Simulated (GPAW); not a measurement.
## Nb chain with an O atom bridging one bond: current against bias, fitted and tested on a withheld row

System: Nb chain with an O atom bridging one bond, 14 Nb and 1 O in the cell. Cell as run: a = 9.000, b = 9.000, c = 33.100 Å, angles 90.0, 90.0, 90.0°, 15 atoms. From the study “Settings that the conductance of a Nb chain with an O atom bridging one bond needs”.

Method: GPAW LCAO, PAW setups; Landauer transmission from Green's functions with principal layers (ASE), zero bias; GPAW LCAO, PAW setups; Landauer transmission from Green's functions with principal layers (ASE), zero bias (GPAW 26.7.0). Settings shared by all rows: szp(dzp) basis, PBE, grid spacing 0.18 Å, smearing width 0.1 eV, energies (-2, 2, 0.05) eV, broadening 0.0001 eV, 1×1×3 SCF mesh, 10 k-points along the leads, period 11.75 Å, temperature 300 K. The geometry was built from estimated bond lengths and not relaxed, so the numbers describe this model structure. The run had no spin polarisation, so a magnetic state, which chains and small molecules with open shells often have, wasn't tested. The currents use the zero-bias T(E) throughout, which holds only while the bias is small against the distance to the nearest feature.

Current through one cell, from the zero-bias transmission. not self-consistent under bias; the bias window is split evenly.

Results; the value marked ? is withheld:

| bias (V) | current (μA) |
| --- | --- |
| 0.1 | 35.9 |
| 0.2 | 71.7 |
| 0.5 | ? |
| 1 | 334.8 |
| 1.5 | 471.6 |
| 2 | 597.2 |

**Question.** Fit the rows given and predict the current at bias = 0.5 V.

**Law.** With a transmission fixed at zero bias and a window split evenly, the current is odd in the bias: the first term is the conductance and the next ones follow the change of the transmission across the window. In symbols, I = c1 V + c3 V³ + c5 V⁵, with current in μA.

**Fit.** Least squares on 5 rows gives c1 = 357.335, c3 = -24.824 and c5 = 2.5357.

| bias (V) | computed | fit | computed − fit |
| --- | --- | --- | --- |
| 0.1 | 35.9 | 35.71 | 0.19 |
| 0.2 | 71.7 | 71.27 | 0.43 |
| 1 | 334.8 | 335.05 | -0.25 |
| 1.5 | 471.6 | 471.48 | 0.12 |
| 2 | 597.2 | 597.22 | -0.02 |

In this fit the linear term is a conductance of 4.61 G₀ (G₀ = 77.48 μS).

**Prediction.** At bias = 0.5 V the law predicts 175.64 μA. The computed value is 177.6 μA, 1.96 above the prediction (1.1 % of it). The row lies between fitted rows, so this is an interpolation. The miss is 8 times the rms residual of the fit, 0.24.

Run time: 5.1 min on 1 thread of Intel Xeon at 2.70GHz, shared host (GPAW, transmission, PBE, LCAO, Nb14O, 15 atoms, k-mesh 1×1×3, basis szp(dzp), transverse mesh 1×1).

[Hosts, paths, dates, database ids (printed as entryN), source tags and the programs' standing remarks are cut or masked in the printed files.]
